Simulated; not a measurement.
# Photoemission of amorphous ZnInGaO4, part 3 of 7

How wide do site differences make the core lines of amorphous ZnInGaO4? Spin–orbit coupling is left out of the bands throughout.

DFT, PBE, plane-wave PAW, scalar-relativistic; PAW set soft_1.

So far. Step 3 (Dynamics at 3000 K): Beyond half the shortest lattice vector, 3.6 Å, g(r) counts periodic images.

**4. Dynamics at 1650 K**

A short run with the thermostat set to 1650 K, starting from rest and too brief to equilibrate, lets it settle further; the cutoff and mesh are cut down, since only a plausible structure is wanted.

File input.yaml:

```yaml
crystal:
  lattice:
    - [7.1105308875, 0.0, 0.0]
    - [0.0, 7.1105308875, 0.0]
    - [0.0, 0.0, 7.1105308875]
  atoms:
    - { symbol: In, position: [0.2142703473, 0.9566539516, 0.1876034895] }
    - { symbol: In, position: [0.6896512969, 0.9066906862, 0.2055425258] }
    - { symbol: In, position: [0.4073747672, 0.3461239034, 0.1462438016] }
    - { symbol: In, position: [0.1190666585, 0.3046020206, 0.7589214801] }
    - { symbol: Ga, position: [0.5688881006, 0.1566017159, 0.4899774558] }
    - { symbol: Ga, position: [0.6421561061, 0.5829789792, 0.7193405816] }
    - { symbol: Ga, position: [-0.0876709965, 0.5962928765, -0.0041158732] }
    - { symbol: Ga, position: [0.3926243948, 0.636570912, 0.4208895436] }
    - { symbol: Zn, position: [0.9364877966, 0.3417841469, 0.309880015] }
    - { symbol: Zn, position: [0.4101570546, 0.942368085, -0.2078641167] }
    - { symbol: Zn, position: [1.0632087092, 0.8434824986, 0.7176965092] }
    - { symbol: Zn, position: [0.8040975748, 1.1415001017, 0.8672470239] }
    - { symbol: O, position: [1.1881705871, 0.6182946382, 0.5844812337] }
    - { symbol: O, position: [0.3516663317, 1.1614653475, 0.3574427592] }
    - { symbol: O, position: [1.3658094565, 0.7297080242, 0.185298548] }
    - { symbol: O, position: [0.9078436954, 0.1267324222, 0.4446493561] }
    - { symbol: O, position: [0.1863749128, 0.0458166248, -0.3022844545] }
    - { symbol: O, position: [0.8674180329, 0.6855918036, 0.7534492131] }
    - { symbol: O, position: [0.8189701228, 0.3873484955, 0.7872987131] }
    - { symbol: O, position: [0.4826796258, 0.2595362198, 0.6999432068] }
    - { symbol: O, position: [0.62806623, 0.574620362, 1.0239486356] }
    - { symbol: O, position: [0.6017241518, 0.0881756744, 0.0384312466] }
    - { symbol: O, position: [0.5695363583, 0.4657135869, 0.3912869994] }
    - { symbol: O, position: [1.0876950717, 0.3279239814, 0.0777172668] }
    - { symbol: O, position: [1.3253241275, 0.5280427613, -0.2670352906] }
    - { symbol: O, position: [0.951320461, 0.6640677888, 1.2466114041] }
    - { symbol: O, position: [0.933627489, 0.9498498255, 0.0186569135] }
    - { symbol: O, position: [0.5457025073, 0.8115469283, 0.5894446975] }
kpoints:
  mp_grid: { grid: [1, 1, 1] }
scf:
  occupations: { method: fermi_dirac, width: 0.1 }
  n_extra_bands: 20
hamiltonian:
  xc: pbe
  pseudopotentials: { kind: paw, paw: { folder: soft_1 } }
output:
  forces: true
basis:
  ecutwfc: 320
md:
  timestep: 1.5
  n_steps: 396
  ensemble: nvt_langevin
  temperature: 1650
  seed: 0
```

The run is started by

```bash
dft run input.yaml --threads 8 --pin off --max-ram 23552MiB --backend cpu --events-out ev --progress --plain --runs-dir out
```

Numbers of over 12 decimals in the logs are rounded to 6 here.

The log of the run:

```text
[...]
Crystal: 28 atoms, lattice volume = 359.506 Å³
Basis set: ecut = 320 eV, 4697 PW (Γ), exchange–correlation on 90×90×90 points (8 copies of the dense FFT grid, shifted against one another)
Bands: 144, of which v1, the nominal top of the filled ones, is band 124 counted from 1 (123 counted from 0)
Symmetry: 1 space group operations
k-points: 1
[...]
SCF iter   1: F=—  HF=-59869.153705 eV  |F-HF|=—  |Δ(HF+E_count)|=         —  Δρ=1.15e-1  dr2=5.95e1  ethr=3.10e-3  ⟨swp⟩=6.0  Hψ=601  notcnv=0
[...]
SCF iter  16: F=-59859.997856 eV  HF=-59859.997856 eV  |F-HF|=9.28e-9  |Δ(HF+E_count)|=   1.52e-8  Δρ=2.77e-6  dr2=2.54e-8  ethr=1.13e-11  ⟨swp⟩=2.0  Hψ=520  notcnv=0
SCF 1 converged in 16 iterations: F = -59859.997856 eV  dr2 = 2.54e-8
[...]
md step     0: t =     0.00 fs  T =     0.0 K  F+E_penalty+E_count = -59859.99785592 eV  E_kin = 0.000000 eV  (16 SCF iters)
[...]
SCF iter   8: F=-59860.104988 eV  HF=-59860.104988 eV  |F-HF|=1.00e-8  |Δ(HF+E_count)|=   9.74e-9  Δρ=2.16e-6  dr2=1.63e-8  ethr=1.13e-11  ⟨swp⟩=4.0  Hψ=430  notcnv=0
SCF 2 converged in 8 iterations: F = -59860.104988 eV  dr2 = 1.63e-8
md step     1: t =     1.50 fs  T =    91.0 K  F+E_penalty+E_count = -59860.10498845 eV  E_kin = 0.329391 eV  (8 SCF iters)
[...]
SCF iter   9: F=-59860.368208 eV  HF=-59860.368208 eV  |F-HF|=2.53e-9  |Δ(HF+E_count)|=   5.92e-9  Δρ=1.34e-6  dr2=7.24e-9  ethr=1.13e-11  ⟨swp⟩=2.0  Hψ=528  notcnv=0
SCF 3 converged in 9 iterations: F = -59860.368208 eV  dr2 = 7.24e-9
md step     2: t =     3.00 fs  T =   204.7 K  F+E_penalty+E_count = -59860.36820848 eV  E_kin = 0.741020 eV  (9 SCF iters)
[... from here on, the SCF cycles and remarks between the steps are left out ...]
md step     3: t =     4.50 fs  T =   396.9 K  F+E_penalty+E_count = -59860.73112693 eV  E_kin = 1.436336 eV  (9 SCF iters)
md step     4: t =     6.00 fs  T =   558.5 K  F+E_penalty+E_count = -59861.17069853 eV  E_kin = 2.021336 eV  (9 SCF iters)
md step     5: t =     7.50 fs  T =   634.4 K  F+E_penalty+E_count = -59861.62499485 eV  E_kin = 2.296090 eV  (8 SCF iters)
md step     6: t =     9.00 fs  T =   809.7 K  F+E_penalty+E_count = -59862.05665448 eV  E_kin = 2.930374 eV  (8 SCF iters)
md step     7: t =    10.50 fs  T =   909.5 K  F+E_penalty+E_count = -59862.43886418 eV  E_kin = 3.291794 eV  (8 SCF iters)
md step     8: t =    12.00 fs  T =  1109.2 K  F+E_penalty+E_count = -59862.76553268 eV  E_kin = 4.014392 eV  (8 SCF iters)
md step     9: t =    13.50 fs  T =  1129.7 K  F+E_penalty+E_count = -59863.02130934 eV  E_kin = 4.088520 eV  (8 SCF iters)
md step    10: t =    15.00 fs  T =  1262.1 K  F+E_penalty+E_count = -59863.20730267 eV  E_kin = 4.567893 eV  (10 SCF iters)
md step    11: t =    16.50 fs  T =  1243.5 K  F+E_penalty+E_count = -59863.34541312 eV  E_kin = 4.500756 eV  (8 SCF iters)
md step    12: t =    18.00 fs  T =  1214.5 K  F+E_penalty+E_count = -59863.45500423 eV  E_kin = 4.395487 eV  (7 SCF iters)
md step    13: t =    19.50 fs  T =  1209.6 K  F+E_penalty+E_count = -59863.53486552 eV  E_kin = 4.378057 eV  (7 SCF iters)
md step    14: t =    21.00 fs  T =  1289.9 K  F+E_penalty+E_count = -59863.58741390 eV  E_kin = 4.668537 eV  (8 SCF iters)
md step    15: t =    22.50 fs  T =  1294.0 K  F+E_penalty+E_count = -59863.63492840 eV  E_kin = 4.683451 eV  (8 SCF iters)
md step    16: t =    24.00 fs  T =  1416.0 K  F+E_penalty+E_count = -59863.68759098 eV  E_kin = 5.124936 eV  (8 SCF iters)
md step    17: t =    25.50 fs  T =  1350.2 K  F+E_penalty+E_count = -59863.72748593 eV  E_kin = 4.886678 eV  (8 SCF iters)
md step    18: t =    27.00 fs  T =  1325.6 K  F+E_penalty+E_count = -59863.75492197 eV  E_kin = 4.797872 eV  (8 SCF iters)
md step    19: t =    28.50 fs  T =  1270.2 K  F+E_penalty+E_count = -59863.79856421 eV  E_kin = 4.597326 eV  (8 SCF iters)
md step    20: t =    30.00 fs  T =  1449.7 K  F+E_penalty+E_count = -59863.88157852 eV  E_kin = 5.246751 eV  (10 SCF iters)
md step    21: t =    31.50 fs  T =  1579.3 K  F+E_penalty+E_count = -59864.00661197 eV  E_kin = 5.715994 eV  (8 SCF iters)
md step    22: t =    33.00 fs  T =  1710.4 K  F+E_penalty+E_count = -59864.16776097 eV  E_kin = 6.190465 eV  (8 SCF iters)
md step    23: t =    34.50 fs  T =  1751.2 K  F+E_penalty+E_count = -59864.33122152 eV  E_kin = 6.338225 eV  (8 SCF iters)
md step    24: t =    36.00 fs  T =  1749.7 K  F+E_penalty+E_count = -59864.46875886 eV  E_kin = 6.332493 eV  (8 SCF iters)
md step    25: t =    37.50 fs  T =  1755.4 K  F+E_penalty+E_count = -59864.57265072 eV  E_kin = 6.353289 eV  (8 SCF iters)
md step    26: t =    39.00 fs  T =  1684.0 K  F+E_penalty+E_count = -59864.65326562 eV  E_kin = 6.094991 eV  (8 SCF iters)
md step    27: t =    40.50 fs  T =  1647.3 K  F+E_penalty+E_count = -59864.72074597 eV  E_kin = 5.962000 eV  (7 SCF iters)
md step    28: t =    42.00 fs  T =  1674.6 K  F+E_penalty+E_count = -59864.79811042 eV  E_kin = 6.061012 eV  (8 SCF iters)
md step    29: t =    43.50 fs  T =  1662.4 K  F+E_penalty+E_count = -59864.89800266 eV  E_kin = 6.016588 eV  (7 SCF iters)
md step    30: t =    45.00 fs  T =  1702.3 K  F+E_penalty+E_count = -59864.99935284 eV  E_kin = 6.161010 eV  (10 SCF iters)
md step    31: t =    46.50 fs  T =  1793.3 K  F+E_penalty+E_count = -59865.08560172 eV  E_kin = 6.490550 eV  (8 SCF iters)
md step    32: t =    48.00 fs  T =  1740.2 K  F+E_penalty+E_count = -59865.13202075 eV  E_kin = 6.298407 eV  (7 SCF iters)
md step    33: t =    49.50 fs  T =  1754.8 K  F+E_penalty+E_count = -59865.13609257 eV  E_kin = 6.350973 eV  (7 SCF iters)
md step    34: t =    51.00 fs  T =  1852.4 K  F+E_penalty+E_count = -59865.14833725 eV  E_kin = 6.704334 eV  (8 SCF iters)
md step    35: t =    52.50 fs  T =  1990.2 K  F+E_penalty+E_count = -59865.17956382 eV  E_kin = 7.203056 eV  (8 SCF iters)
md step    36: t =    54.00 fs  T =  1963.5 K  F+E_penalty+E_count = -59865.19751925 eV  E_kin = 7.106431 eV  (7 SCF iters)
md step    37: t =    55.50 fs  T =  1905.6 K  F+E_penalty+E_count = -59865.19731098 eV  E_kin = 6.896954 eV  (8 SCF iters)
md step    38: t =    57.00 fs  T =  1865.9 K  F+E_penalty+E_count = -59865.17583469 eV  E_kin = 6.753380 eV  (7 SCF iters)
md step    39: t =    58.50 fs  T =  1824.2 K  F+E_penalty+E_count = -59865.13120338 eV  E_kin = 6.602282 eV  (7 SCF iters)
[...]
md step    57: t =    85.50 fs  T =  1943.5 K  F+E_penalty+E_count = -59864.69941037 eV  E_kin = 7.034048 eV  (7 SCF iters)
md step    58: t =    87.00 fs  T =  1926.7 K  F+E_penalty+E_count = -59864.79112050 eV  E_kin = 6.973288 eV  (7 SCF iters)
md step    59: t =    88.50 fs  T =  1874.6 K  F+E_penalty+E_count = -59864.87787362 eV  E_kin = 6.784783 eV  (8 SCF iters)
md step    60: t =    90.00 fs  T =  1915.1 K  F+E_penalty+E_count = -59864.94721049 eV  E_kin = 6.931145 eV  (10 SCF iters)
md step    61: t =    91.50 fs  T =  1922.3 K  F+E_penalty+E_count = -59864.99727654 eV  E_kin = 6.957433 eV  (7 SCF iters)
md step    62: t =    93.00 fs  T =  1933.6 K  F+E_penalty+E_count = -59865.03456460 eV  E_kin = 6.998390 eV  (7 SCF iters)
md step    63: t =    94.50 fs  T =  1887.3 K  F+E_penalty+E_count = -59865.08352649 eV  E_kin = 6.830711 eV  (7 SCF iters)
md step    64: t =    96.00 fs  T =  1935.5 K  F+E_penalty+E_count = -59865.19146356 eV  E_kin = 7.005280 eV  (7 SCF iters)
md step    65: t =    97.50 fs  T =  1954.6 K  F+E_penalty+E_count = -59865.34394598 eV  E_kin = 7.074316 eV  (7 SCF iters)
md step    66: t =    99.00 fs  T =  1929.2 K  F+E_penalty+E_count = -59865.52225322 eV  E_kin = 6.982323 eV  (7 SCF iters)
md step    67: t =   100.50 fs  T =  2138.2 K  F+E_penalty+E_count = -59865.71042899 eV  E_kin = 7.738570 eV  (7 SCF iters)
SCF iter   1: F=—  HF=-59865.888652 eV  |F-HF|=—  |Δ(HF+E_count)|=         —  Δρ=6.48e-4  dr2=4.66e-4  ethr=1.72e-6  ⟨swp⟩=4.0  Hψ=444  notcnv=0  defer=7
[...]
SCF iter   8: F=-59865.888741 eV  HF=-59865.888741 eV  |F-HF|=7.79e-10  |Δ(HF+E_count)|=   2.52e-9  Δρ=1.02e-6  dr2=4.41e-9  ethr=1.13e-11  ⟨swp⟩=4.0  Hψ=419  notcnv=0
SCF 69 converged in 8 iterations: F = -59865.888741 eV  dr2 = 4.41e-9
md step    68: t =   102.00 fs  T =  2381.4 K  F+E_penalty+E_count = -59865.88874101 eV  E_kin = 8.618840 eV  (8 SCF iters)
SCF iter   1: F=—  HF=-59866.027549 eV  |F-HF|=—  |Δ(HF+E_count)|=         —  Δρ=8.61e-4  dr2=9.23e-4  ethr=1.88e-6  ⟨swp⟩=3.0  Hψ=396  notcnv=0  defer=7
[...]
SCF iter   7: F=—  HF=-59866.027620
```

Run time: 3.9 min. Hardware: 8 threads of Arm Neoverse V2, shared host; peak memory 0.53 GiB.

Rows from the run:

```csv
time (fs),T (K),potential (meV/atom)
0.0,0,0.0
39.0,1684,-166.3
79.5,1776,-163.6
118.5,1868,-153.3
159.0,1964,-196.8
198.0,1932,-179.1
237.0,1980,-151.1
277.5,2109,-189.8
316.5,1629,-135.9
357.0,1935,-226.5
396.0,1931,-230.0
435.0,1961,-221.4
475.5,2204,-248.8
514.5,2076,-232.8
555.0,1567,-160.8
594.0,1747,-176.3
```

Mean square displacement at the end: In 1.2 Å², Ga 0.55 Å², Zn 0.80 Å², O 0.88 Å².

Positions (Å) and forces (eV/Å) at 594.0 fs:

```xyz
28
Lattice="7.111 0.000 0.000 0.000 7.111 0.000 0.000 0.000 7.111" Properties=species:S:1:pos:R:3:forces:R:3 pbc="T T T"
In    1.374    7.792    0.514   -0.178    2.617    0.401
In    5.425    6.354    1.957    1.782   -1.364    0.952
In    3.268    4.510    0.464   -1.280   -1.156    0.020
In    1.618    2.638    4.770    0.065   -0.640    0.125
Ga    3.816    1.991    2.832   -1.440   -0.228   -0.290
Ga    5.033    3.990    4.883   -0.276    0.304   -1.552
Ga   -0.280    4.045   -0.030    1.842   -1.198   -0.851
Ga    2.904    5.691    3.122   -4.356   -4.772   -0.731
Zn    6.604    2.662    2.946    1.313    0.195    0.640
Zn    3.012    7.405   -1.664    3.923   -0.057    0.465
Zn    7.460    5.954    5.113   -3.336   -1.337   -0.583
Zn    5.508    8.383    7.185   -2.740    1.999   -1.415
O     8.805    4.773    4.341    0.253    0.200    0.210
O     1.811    9.411    2.467    0.766   -1.339    1.677
O     9.303    6.192    1.329    0.474   -2.986    0.863
O     5.532    1.436    2.001   -0.877   -0.271    0.667
O     1.251    0.342   -1.960    0.450    3.455   -0.120
O     5.815    5.508    3.999    0.875    0.022    0.348
O     6.593    2.825    4.939    0.510    0.470   -0.288
O     4.149    2.295    4.731   -2.023    0.088   -0.872
O     5.192    4.671    6.605   -0.902   -0.221    0.523
O     3.479    1.206    0.158    0.632   -0.309   -0.892
O     3.750    4.091    2.592    0.681    0.123   -1.248
O     8.358    2.872   -0.091    0.637    1.103   -1.703
O    10.307    5.153   -1.734   -0.203   -0.010   -0.154
O     6.604    3.968    8.771   -0.511    1.979    1.557
O     6.550    6.961   -0.124    1.627   -2.072    1.066
O     3.830    7.033    3.245    2.291    5.405    1.187
```

The pair distribution g(r) has structure finer than the step of the table below, so its rows give means over 0.25 Å, whole bins alone (the curve runs from 0.0311 to 4.95 Å). Peaks (Å: height): O–O 2.831: 2.97, 3.080: 2.37, 3.391: 2.07, 4.200: 1.32; O–In 2.146: 5.26, 2.271: 5.92, 2.458: 2.38, 3.329: 2.27; O–Ga 1.649: 2.97, 1.960: 7.25, 3.640: 2.03, 4.075: 2.00; In–In 3.266: 2.69, 3.515: 2.91, 3.764: 6.59, 4.697: 2.60; In–Ga 2.955: 4.11, 3.266: 7.07, 3.577: 4.21, 4.760: 2.70.

From the last frames. The pair distribution g(r) by r; means over each step:

```csv
r (Å),O–O,O–In,O–Ga,In–In,In–Ga
1.25,0,0,0,0,0
1.50,0,0,0.229,0,0
1.75,0.0666,0,3.00,0,0
2.00,0.176,1.43,4.39,0,0
2.25,0.0974,4.06,0.867,0,0
2.50,0.705,1.63,0.583,0,0
2.75,1.89,0.458,0.173,0,0.418
3.00,1.91,0.473,0.497,0,2.06
3.25,1.30,0.704,0.201,1.30,2.14
3.50,1.35,0.673,0.946,1.21,2.58
3.75,0.498,0.802,1.04,3.08,2.72
4.00,0.679,0.715,1.56,0,0.576
4.25,1.09,0.917,1.12,0.799,0.309
4.50,0.882,1.14,0.838,0.705,0.497
4.75,0.887,1.13,0.824,0.680,1.24
```

Beyond half the shortest lattice vector, 3.6 Å, g(r) counts periodic images.

This step gave:

| Quantity | Value |
| --- | --- |
| free energy | -59864.9346 eV |
| energy at zero smearing | -59864.8544 eV |
| smearing term TS | 0.1605 eV |
| Fermi energy | 7.597 eV |
| gap by band count | 0.4618 eV |

(Continued in part 4 of 7.)

[Logs are printed without paths, hosts, clocks, repeated set-up lines and the standing remarks that a program may print on its own settings, such as how far it seeks lower states.]

[Hosts, paths, dates, database ids (printed as entryN), source tags and the programs' standing remarks are cut or masked in the printed files.]

[Maps of the electrostatic potential energy from the program leave out the sawtooth potential of an applied field or a dipole correction, so their vacuum need not be flat; work functions include it.]
